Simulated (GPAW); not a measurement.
Computed results, one entry a study.

## A GW chain in GPAW: CaMoO4 (I4_1/a)

Symmetry: I4_1/a, No. 88, tetragonal system. The conventional cell has a = 5.224 Å, b = 5.224 Å, c = 11.428 Å, α = 90.00°, β = 90.00°, γ = 90.00°. Ca has 8 O at 2.44 to 2.47 Å nearest. Nearest to Mo lie 4 O at 1.77 Å. O has 1 Mo at 1.77 Å and 2 Ca at 2.44 to 2.47 Å nearest. Farther neighbours and most contacts between anions are not listed.

| Quantity | Value |
| --- | --- |
| method | DFT, LDA, plane waves, PAW (and 1 further level or step) |
| program | GPAW 26.7.0 |
| settings of one run | cutoff 600 eV, GPAW PAW setups 1.2.1 data release, 4×4×4 k-mesh, nbands 726 |
| cost | 4 runs, 27 min in all on 8 MPI ranks of Arm Neoverse V1, shared host (the runs of this entry) |
| notes | The cell and positions come from the Crystallography Open Database and are kept as given unless a step says otherwise. Limits: no spin-orbit coupling. Bands and cutoff are finite, so the gap is not at the basis limit. The miss can reach some tenths of an eV and take either sign; the mesh is an error of its own. |
| LDA gap | 3.35 eV, direct |
| G0W0 gap on the mesh | 6.06 eV |
| GW settings | 4×4×4 mesh, 117 bands, screening to 48 eV, Godby-Needs plasmon pole |
| known limits | not at the basis limit; no spin-orbit coupling |

G0W0 moves the gap on the mesh from 3.35 eV to 6.06 eV (+2.70 eV), with Z of 0.78 and 0.82 at the edges. Only 1 of the mesh's irreducible points was corrected, so a valley elsewhere could overtake.

[Runs of the session that timed out or met a known fault of the program may be left out.]

[Hosts, paths, dates, database ids (printed as entryN), source tags and the programs' standing remarks are cut or masked in the printed files.]
